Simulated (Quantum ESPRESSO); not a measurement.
# 1T-TiTe2, layer by layer, part 5 of 7

Wanted: polarisability and band edges of 1T-TiTe2, layer by layer.

Quantum ESPRESSO 7.5; plane-wave DFT, PBE, GBRV ultrasoft pseudopotentials.

So far. Step 7 (Potential by pp.x, 1 layer): The slope in the vacuum is 0.100 eV/Å for an applied 0.10 V/Å, as it should be. Step 8 (Band structure, 1 layer: no field): By band count these two levels touch or overlap: there is no gap, and they are no band edges.

### 10. Variable-cell relaxation, 2 layers

Level of this step: plane-wave DFT, PBE-D3(BJ), GBRV ultrasoft pseudopotentials (Quantum ESPRESSO 7.5).

System of this step: 1T-TiTe2, 2 layers, AA stacking. The cell holds 6 atoms: 4 Te and 2 Ti. Cell: a = 3.750 Å, b = 3.750 Å, c = 27.652 Å, α = 90.0°, β = 90.0°, γ = 120.0°. It derives from TiTe2. Vacuum lies along c.

n2.relax.in

```
&control
  prefix = 'n2.relax'
  outdir = './out'
  pseudo_dir = './pseudo'
  nstep = 50
  forc_conv_thr = 0.0004
  calculation = 'vc-relax'
  etot_conv_thr = 1e-06
/
&system
  ibrav = 0
  nat = 6
  ntyp = 2
  ecutwfc = 50
  ecutrho = 250
  vdw_corr = 'grimme-d3'
  dftd3_version = 4
  occupations = 'smearing'
  smearing = 'fd'
  degauss = 0.004
/
&electrons
  conv_thr = 1e-09
  mixing_beta = 0.4
  electron_maxstep = 120
  mixing_mode = 'plain'
/
&ions
/
&cell
  cell_dofree = '2Dxy'
  press_conv_thr = 0.3
/
ATOMIC_SPECIES
  Te  127.6000  te_pbe_v1.uspp.F.UPF
  Ti  47.8670  ti_pbe_v1.4.uspp.F.UPF
CELL_PARAMETERS angstrom
  3.75000000000000 0.00000000000000 0.00000000000000
  -1.87500000000000 3.24759526419164 0.00000000000000
  0.00000000000000 0.00000000000000 27.65184330627361
ATOMIC_POSITIONS crystal
  Te  0.666666666667 0.333333333333 0.307393612276
  Ti  0.000000000000 0.000000000000 0.373861543770
  Te  0.333333333333 0.666666666667 0.440329475264
  Te  0.666666666667 0.333333333333 0.559670524736
  Ti  0.000000000000 0.000000000000 0.626138456230
  Te  0.333333333333 0.666666666667 0.692606387724
K_POINTS automatic
  12 12 1 0 0 0
```

Command:

```sh
OMP_NUM_THREADS=1 mpirun -n 4 pw.x -nk 4 -in n2.relax.in > n2.relax.out
```

The program printed:

```text
[banner, memory and clock lines left out]
Program PWSCF v.7.5 starts

          URL

     Message from routine setup:
     using ibrav=0 with symmetry is DISCOURAGED, use correct ibrav instead

     G-vector sticks info

     bravais-lattice index     =            0
     lattice parameter (alat)  =       7.0865  a.u.
     unit-cell volume          =    2272.5521 (a.u.)^3
     number of atoms/cell      =            6
     number of atomic types    =            2
     number of electrons       =        48.00
     number of Kohn-Sham states=           29
     kinetic-energy cutoff     =      50.0000  Ry
     charge density cutoff     =     250.0000  Ry
     scf convergence threshold =      1.0E-09
     mixing beta               =       0.4000
     number of iterations used =            8  plain     mixing
     energy convergence thresh.=      1.0E-06
     force convergence thresh. =      4.0E-04
     press convergence thresh. =      3.0E-01
     Exchange-correlation=  SLA  PW   PBX  PBC
                           (   1   4   3   4   0   0   0)
     nstep                     =           50

     celldm(1)=   7.086473  celldm(2)=   0.000000  celldm(3)=   0.000000
     celldm(4)=   0.000000  celldm(5)=   0.000000  celldm(6)=   0.000000

     crystal axes: (cart. coord. in units of alat)
               a(1) = (   1.000000   0.000000   0.000000 )
               a(2) = (  -0.500000   0.866025   0.000000 )
               a(3) = (   0.000000   0.000000   7.373825 )

     reciprocal axes: (cart. coord. in units 2 pi/alat)
               b(1) = (  1.000000  0.577350 -0.000000 )
               b(2) = (  0.000000  1.154701  0.000000 )
               b(3) = (  0.000000 -0.000000  0.135615 )

     PseudoPot. # 1 for Te read from file:
     ./pseudo/te_pbe_v1.uspp.F.UPF
     Pseudo is Ultrasoft + core correction, Zval =  6.0
     Generated by new atomic code, or converted to UPF format
     Using radial grid of  891 points,  5 beta functions with:
                l(1) =   0
                l(2) =   0
                l(3) =   1
                l(4) =   1
                l(5) =   2
     Q(r) pseudized with  6 coefficients,  rinner =    1.800   1.800   1.800
                                                       1.800   1.800

     PseudoPot. # 2 for Ti read from file:
     ./pseudo/ti_pbe_v1.4.uspp.F.UPF
     Pseudo is Ultrasoft + core correction, Zval = 12.0
     Generated by new atomic code, or converted to UPF format
     Using radial grid of  851 points,  6 beta functions with:
                l(1) =   0
                l(2) =   0
                l(3) =   1
                l(4) =   1
                l(5) =   2
                l(6) =   2
     Q(r) pseudized with  6 coefficients,  rinner =    1.000   1.000   1.000
                                                       1.000   1.000

     atomic species   valence    mass     pseudopotential
     Te                6.00   127.60000     Te( 1.00)
     Ti               12.00    47.86700     Ti( 1.00)

     12 Sym. Ops., with inversion, found

   Cartesian axes

     site n.     atom                  positions (alat units)
         1        Te     tau(   1) = (   0.5000000   0.2886751   2.2666667  )
         2        Ti     tau(   2) = (   0.0000000   0.0000000   2.7567896  )
         3        Te     tau(   3) = (  -0.0000000   0.5773503   3.2469124  )
         4        Te     tau(   4) = (   0.5000000   0.2886751   4.1269124  )
         5        Ti     tau(   5) = (   0.0000000   0.0000000   4.6170353  )
         6        Te     tau(   6) = (  -0.0000000   0.5773503   5.1071582  )

     DFT-D3 Dispersion Correction (3-body terms):
       Reference C6 values for interpolation:

         atom   Coordination number   C6
         Ti         0.000          2723.84
         Ti         1.830           604.00
         Ti         3.868           643.18
         Te         0.000           851.07
         Te         0.981           850.20
         Te         1.964           837.16

       Values used:

         atom   Coordination number  R0_AB[au]  C6      C8
         Te         3.575            3.676    837.16  84978.06
         Ti         6.212            3.557    643.18  76289.64
         Te         3.776            3.676    837.16  84978.05
         Te         3.776            3.676    837.16  84978.05
         Ti         6.212            3.557    643.18  76289.64
         Te         3.575            3.676    837.16  84978.06

         Molecular C6 ( Ry / a.u.^6 ) =     27635.28

     number of k points=    19  Fermi-Dirac smearing, width (Ry)=  0.0040
                       cart. coord. in units 2pi/alat
        k(    1) = (   0.0000000   0.0000000   0.0000000), wk =   0.0138889
        k(    2) = (   0.0000000   0.0962250   0.0000000), wk =   0.0833333
        k(    3) = (   0.0000000   0.1924501   0.0000000), wk =   0.0833333
        k(    4) = (   0.0000000   0.2886751   0.0000000), wk =   0.0833333
        k(    5) = (   0.0000000   0.3849002   0.0000000), wk =   0.0833333
        k(    6) = (   0.0000000   0.4811252   0.0000000), wk =   0.0833333
        k(    7) = (   0.0000000  -0.5773503   0.0000000), wk =   0.0416667
        k(    8) = (   0.0833333   0.1443376   0.0000000), wk =   0.0833333
        k(    9) = (   0.0833333   0.2405626   0.0000000), wk =   0.1666667
        k(   10) = (   0.0833333   0.3367877   0.0000000), wk =   0.1666667
        k(   11) = (   0.0833333   0.4330127   0.0000000), wk =   0.1666667
        k(   12) = (   0.0833333   0.5292377   0.0000000), wk =   0.1666667
        k(   13) = (   0.1666667   0.2886751   0.0000000), wk =   0.0833333
        k(   14) = (   0.1666667   0.3849002   0.0000000), wk =   0.1666667
        k(   15) = (   0.1666667   0.4811252   0.0000000), wk =   0.1666667
        k(   16) = (   0.1666667   0.5773503   0.0000000), wk =   0.0833333
        k(   17) = (   0.2500000   0.4330127   0.0000000), wk =   0.0833333
        k(   18) = (   0.2500000   0.5292377   0.0000000), wk =   0.1666667
        k(   19) = (   0.3333333   0.5773503   0.0000000), wk =   0.0277778

     Dense  grid:   151577 G-vectors     FFT dimensions: (  36,  36, 270)

     Smooth grid:   108355 G-vectors     FFT dimensions: (  32,  32, 240)

     Initial potential from superposition of free atoms

     starting charge      45.9990, renormalised to      48.0000

     negative rho (up, down):  3.751E-03 0.000E+00
     Starting wfcs are   36 randomized atomic wfcs

     per-process dynamical memory:   143.8 Mb

     Self-consistent Calculation

     iteration #  1     ecut=    50.00 Ry     beta= 0.40
     Davidson diagonalization with overlap
[...]
negative rho (up, down):  2.979E-03 0.000E+00

     total energy              =    -344.98507253 Ry
     estimated scf accuracy    <          3.9E-10 Ry

     iteration # 14     ecut=    50.00 Ry     beta= 0.40
     Davidson diagonalization with overlap
     ethr =  8.05E-13,  avg # of iterations =  1.9

     negative rho (up, down):  2.979E-03 0.000E+00

     total energy              =    -344.98507253 Ry
     estimated scf accuracy    <          1.9E-10 Ry

     iteration # 15     ecut=    50.00 Ry     beta= 0.40
     Davidson diagonalization with overlap
     ethr =  4.01E-13,  avg # of iterations =  3.5

     negative rho (up, down):  2.979E-03 0.000E+00

     End of self-consistent calculation

          k = 0.0000 0.0000 0.0000 ( 13383 PWs)   bands (ev):

   -55.8960 -55.8960 -32.1497 -32.1497 -32.1497 -32.1497 -32.1242 -32.1242
   -11.0677 -10.6525 -10.1021  -9.7599  -3.6145  -2.5071  -0.6917   0.0290
     0.0290   0.0695   0.0695   0.7649   1.8509   1.9684   1.9684   1.9770
     1.9770   2.5189   2.6448   2.6448   2.8256

          k =-0.0000 0.0979 0.0000 ( 13447 PWs)   bands (ev):

   -55.8958 -55.8958 -32.1533 -32.1533 -32.1505 -32.1505 -32.1234 -32.1234
   -10.9858 -10.5710 -10.0400  -9.7074  -3.5228  -2.4261  -0.8687  -0.2523
     0.0306   0.0845   0.1380   0.8733   1.4119   1.5200   1.7023   1.7641
     1.8733   2.1715   2.7190   2.8168   2.9694

          k =-0.0000 0.1958 0.0000 ( 13504 PWs)   bands (ev):

   -55.8950 -55.8950 -32.1633 -32.1633 -32.1528 -32.1528 -32.1212 -32.1212
   -10.7472 -10.3348  -9.8609  -9.5585  -3.2601  -2.2073  -1.2691  -0.8024
     0.0155   0.1045   0.1351   0.1748   0.3882   0.9766   1.2930   1.4030
     1.7845   2.0069   2.6905   2.9604   3.0757

          k =-0.0000 0.2936 0.0000 ( 13544 PWs)   bands (ev):

   -55.8940 -55.8940 -32.1769 -32.1769 -32.1560 -32.1560 -32.1182 -32.1182
   -10.3762  -9.9722  -9.5888  -9.3408  -2.8862  -2.0478  -1.7592  -1.3827
    -1.0883  -0.8180  -0.0674   0.0086   0.0688   0.7339   0.9906   1.1371
     1.5845   1.7722   2.7427   2.9355   3.0474

          k =-0.0000 0.3915 0.0000 ( 13584 PWs)   bands (ev):

   -55.8929 -55.8929 -32.1904 -32.1904 -32.1592 -32.1592 -32.1152 -32.1152
    -9.9251  -9.5447  -9.2737  -9.1085  -2.7704  -2.6892  -2.2093  -1.9287
    -1.8263  -1.1089  -0.3339  -0.2203  -0.0473   0.3844   0.8354   1.0289
     1.3831   1.5766   2.8626   2.8821   2.9530

          k =-0.0000 0.4894 0.0000 ( 13556 PWs)   bands (ev):

   -55.8922 -55.8922 -32.2003 -32.2003 -32.1615 -32.1615 -32.1130 -32.1130
    -9.4984  -9.1717  -9.0044  -8.9417  -3.4271  -3.3143  -2.7612  -2.3913
    -1.5267  -0.8921  -0.6006  -0.3592  -0.1679   0.1256   0.7669   1.0085
     1.2639   1.4637   2.8285   2.8568   3.0540

          k = 0.0000-0.5873 0.0000 ( 13582 PWs)   bands (ev):

   -55.8919 -55.8919 -32.2039 -32.2039 -32.1623 -32.1623 -32.1122 -32.1122
    -9.2949  -9.0282  -8.8962  -8.8861  -3.6927  -3.6317  -2.9499  -2.5736
    -1.2414  -0.9582  -0.6127  -0.4127  -0.2162   0.0443   0.7459   1.0076
     1.2220   1.4240   2.8238   2.8253   3.1665

          k = 0.0848 0.1468 0.0000 ( 13502 PWs)   bands (ev):

   -55.8952 -55.8952 -32.1599 -32.1599 -32.1523 -32.1523 -32.1219 -32.1219
   -10.8255 -10.4121  -9.9194  -9.6067  -3.3452  -2.2748  -1.1412  -0.6305
     0.0165   0.0234   0.2023   0.6747   0.7716   0.9000   1.2487   1.3678
     1.8968   2.1460   2.7291   2.9178   2.9730

          k = 0.0848 0.2447 0.0000 ( 13549 PWs)   bands (ev):

   -55.8943 -55.8943 -32.1712 -32.1712 -32.1555 -32.1555 -32.1193 -32.1193
   -10.5199 -10.1118  -9.6929  -9.4224  -3.0203  -2.0473  -1.5518  -1.1443
    -0.6035  -0.3890  -0.0408   0.0334   0.2221   0.6107   0.8145   1.0601
     1.8620   2.0514   2.7312   2.8500   2.9333

          k = 0.0848 0.3426 0.0000 ( 13565 PWs)   bands (ev):

   -55.8933 -55.8933 -32.1842 -32.1842 -32.1593 -32.1593 -32.1163 -32.1163
   -10.1057  -9.7130  -9.3962  -9.1944  -2.6978  -2.2659  -1.9372  -1.6950
    -1.5238  -1.1534  -0.3182  -0.2475   0.0978   0.3741   0.4816   0.6737
     1.7796   1.9528   2.6974   2.8726   2.9671

          k = 0.0848 0.4405 0.0000 ( 13595 PWs)   bands (ev):

   -55.8924 -55.8924 -32.1954 -32.1954 -32.1625 -32.1625 -32.1137 -32.1137
    -9.6571  -9.3028  -9.0960  -8.9901  -3.0485  -2.9643  -2.5046  -2.1708
    -1.6883  -0.9523  -0.5849  -0.4664  -0.1427   0.1912   0.2510   0.3953
     1.7152   1.9013   2.7562   2.8515   3.0318

          k = 0.0848 0.5383 0.0000 ( 13599 PWs)   bands (ev):

   -55.8919 -55.8919 -32.2018 -32.2018 -32.1644 -32.1644 -32.1122 -32.1122
    -9.3165  -9.0370  -8.8981  -8.8789  -3.5601  -3.4740  -2.8534  -2.4941
    -1.3119  -0.9031  -0.6579  -0.5810  -0.2875   0.0100   0.1403   0.3393
     1.6635   1.8640   2.8143   2.8447   3.1044

          k = 0.1695 0.2936 0.0000 ( 13562 PWs)   bands (ev):

   -55.8934 -55.8934 -32.1810 -32.1810 -32.1602 -32.1602 -32.1167 -32.1167
   -10.1690  -9.7727  -9.4396  -9.2257  -2.7083  -2.0603  -1.8395  -1.4858
    -1.2566  -1.1610  -0.3495  -0.1761  -0.0955   0.0381   0.3247   0.6993
     2.0058   2.1258   2.6176   2.7777   2.9768

          k = 0.1695 0.3915 0.0000 ( 13578 PWs)   bands (ev):

   -55.8925 -55.8925 -32.1903 -32.1903 -32.1654 -32.1654 -32.1142 -32.1141
    -9.7477  -9.3807  -9.1491  -9.0186  -2.6705  -2.5755  -2.1956  -2.0139
    -1.7017  -1.0052  -0.7722  -0.6689  -0.3347  -0.2977  -0.0236   0.2589
     2.0926   2.2291   2.5730   2.8240   3.0497

          k = 0.1695 0.4894 0.0000 ( 13585 PWs)   bands (ev):

   -55.8919 -55.8919 -32.1968 -32.1968 -32.1694 -32.1694 -32.1123 -32.1123
    -9.3555  -9.0563  -8.9025  -8.8659  -3.1825  -3.0889  -2.6270  -2.3310
    -1.3865  -1.1087  -0.9800  -0.7692  -0.5591  -0.4332  -0.2795  -0.0682
     2.0537   2.2871   2.6977   2.8702   3.0563

          k = 0.1695 0.5873 0.0000 ( 13598 PWs)   bands (ev):

   -55.8916 -55.8916 -32.1992 -32.1992 -32.1709 -32.1709 -32.1116 -32.1116
    -9.1687  -8.9532  -8.8030  -8.8010  -3.4242  -3.3371  -2.7513  -2.4392
    -1.2962  -1.2334  -0.8971  -0.8053  -0.5947  -0.5440  -0.3556  -0.1450
     2.0157   2.2668   2.8429   2.8757   3.0321

          k = 0.2543 0.4405 0.0000 ( 13594 PWs)   bands (ev):

   -55.8919 -55.8919 -32.1935 -32.1935 -32.1727 -32.1727 -32.1123 -32.1123
    -9.3735  -9.0662  -8.9051  -8.8600  -2.8238  -2.8218  -2.5170  -2.3076
    -1.4362  -1.3239  -1.2776  -0.9343  -0.8577  -0.5657  -0.2491  -0.1574
     2.3832   2.3844   2.5646   2.7983   3.0261

          k = 0.2543 0.5383 0.0000 ( 13616 PWs)   bands (ev):

   -55.8915 -55.8915 -32.1940 -32.1940 -32.1783 -32.1783 -32.1112 -32.1112
    -9.0945  -8.9186  -8.7454  -8.7437  -3.0673  -2.9672  -2.5757  -2.3536
    -1.8787  -1.7385  -1.2849  -1.0576  -0.9010  -0.5615  -0.4405  -0.3085
     2.3457   2.5530   2.6759   2.8718   2.9254

          k = 0.3391 0.5873 0.0000 ( 13626 PWs)   bands (ev):

   -55.8914 -55.8914 -32.1877 -32.1877 -32.1869 -32.1869 -32.1108 -32.1108
    -8.9391  -8.9391  -8.6825  -8.6825  -2.7977  -2.6540  -2.6540  -2.4083
    -2.2087  -2.2087  -1.6067  -1.2023  -0.7222  -0.7222  -0.3994  -0.3994
     2.6272   2.6272   2.6909   2.6942   2.8927

     the Fermi energy is     1.4883 ev

!    total energy              =    -344.98507253 Ry
     estimated scf accuracy    <          3.9E-11 Ry
     smearing contrib. (-TS)   =      -0.00174425 Ry
     internal energy E=F+TS    =    -344.98332828 Ry

     The total energy is F=E-TS. E is the sum of the following terms:
     one-electron contribution =   -2036.31737196 Ry
     hartree contribution      =    1022.53837572 Ry
     xc contribution           =     -94.02031706 Ry
     ewald contribution        =     763.00139442 Ry
     DFT-D3 Dispersion         =      -0.18540941 Ry

     convergence has been achieved in  15 iterations

     negative rho (up, down):  2.979E-03 0.000E+00

     Forces acting on atoms (cartesian axes, Ry/au):

     atom    1 type  1   force =     0.00000000    0.00000000    0.00123957
     atom    2 type  2   force =     0.00000000   -0.00000000   -0.00534845
     atom    3 type  1   force =    -0.00000
```

It took 28 min on 4 MPI ranks of Arm Neoverse V1, shared host; peak memory 1.1 GiB; 1.9 h of CPU time.

The steps of the relaxation (22 of 25):

| step | energy less that of the first step (eV) | largest force (eV/Å) | volume (Å³) |
| --- | --- | --- | --- |
| 1 | 0.0000 | 0.8288 | 336.76 |
| 2 | -0.0768 | 0.6761 | 334.45 |
| 3 | -0.1410 | 0.5017 | 331.92 |
| 4 | -0.1976 | 0.2264 | 328.14 |
| 6 | -0.2093 | 0.0875 | 325.38 |
| 7 | -0.2099 | 0.0751 | 325.30 |
| 8 | -0.2109 | 0.0612 | 325.11 |
| 9 | -0.2124 | 0.0673 | 324.77 |
| 10 | -0.2146 | 0.0775 | 324.23 |
| 11 | -0.2174 | 0.0884 | 323.40 |
| 12 | -0.2210 | 0.0984 | 322.16 |
| 14 | -0.2264 | 0.0998 | 319.14 |
| 15 | -0.2287 | 0.1073 | 318.48 |
| 16 | -0.2322 | 0.1111 | 318.27 |
| 17 | -0.2382 | 0.1103 | 318.64 |
| 18 | -0.2461 | 0.1401 | 320.30 |
| 19 | -0.2519 | 0.1795 | 323.09 |
| 20 | -0.2554 | 0.1375 | 325.47 |
| 22 | -0.2577 | 0.0112 | 326.99 |
| 23 | -0.2577 | 0.0016 | 326.80 |
| 24 | -0.2577 | 0.0010 | 326.74 |
| 25 | -0.2576 | 0.0009 | 326.74 |

| cell as run | before | after | change |
| --- | --- | --- | --- |
| a (Å) | 3.750 | 3.694 | -1.5 % |
| b (Å) | 3.750 | 3.694 | -1.5 % |

The atoms that moved most (Å, along periodic axes as changes of fractional coordinates times the final cell, across vacuum about the mean position):

| atom | dx | dy | dz | length |
| --- | --- | --- | --- | --- |
| Te1 | 0.000 | 0.000 | 0.334 | 0.334 |
| Te6 | 0.000 | 0.000 | -0.334 | 0.334 |
| Ti5 | 0.000 | 0.000 | -0.261 | 0.261 |
| Ti2 | 0.000 | 0.000 | 0.261 | 0.261 |
| Te4 | 0.000 | 0.000 | -0.157 | 0.157 |
| Te3 | 0.000 | 0.000 | 0.157 | 0.157 |

Final coordinates:

```xyz
6
Lattice="3.6938 0.0000 0.0000 -1.8469 3.1989 0.0000 0.0000 0.0000 27.6518" Properties=species:S:1:pos:R:3
Te    1.8469    1.0663    8.8345
Ti    0.0000    0.0000   10.5990
Te    0.0000    2.1326   12.3327
Te    1.8469    1.0663   15.3192
Ti    0.0000    0.0000   17.0529
Te    0.0000    2.1326   18.8174
```

 The last row is no step: it is a fresh SCF in the final cell with a new plane-wave basis, +0 meV from the row before.

Numbers from this step:

* free energy: -4693.7632 eV
* energy at zero smearing: -4693.7514 eV
* Fermi energy: 1.462 eV

(Part 5 of 7 ends here.)

[Logs are printed without paths, hosts, clocks, repeated set-up lines and the standing remarks that a program may print on its own settings, such as how far it seeks lower states.]

[Hosts, paths, dates, database ids (printed as entryN), source tags and the programs' standing remarks are cut or masked in the printed files.]

[Maps of the electrostatic potential energy from the unnamed code leave out the sawtooth potential of an applied field or a dipole correction, so their vacuum need not be flat; planar profiles and work functions include it.]
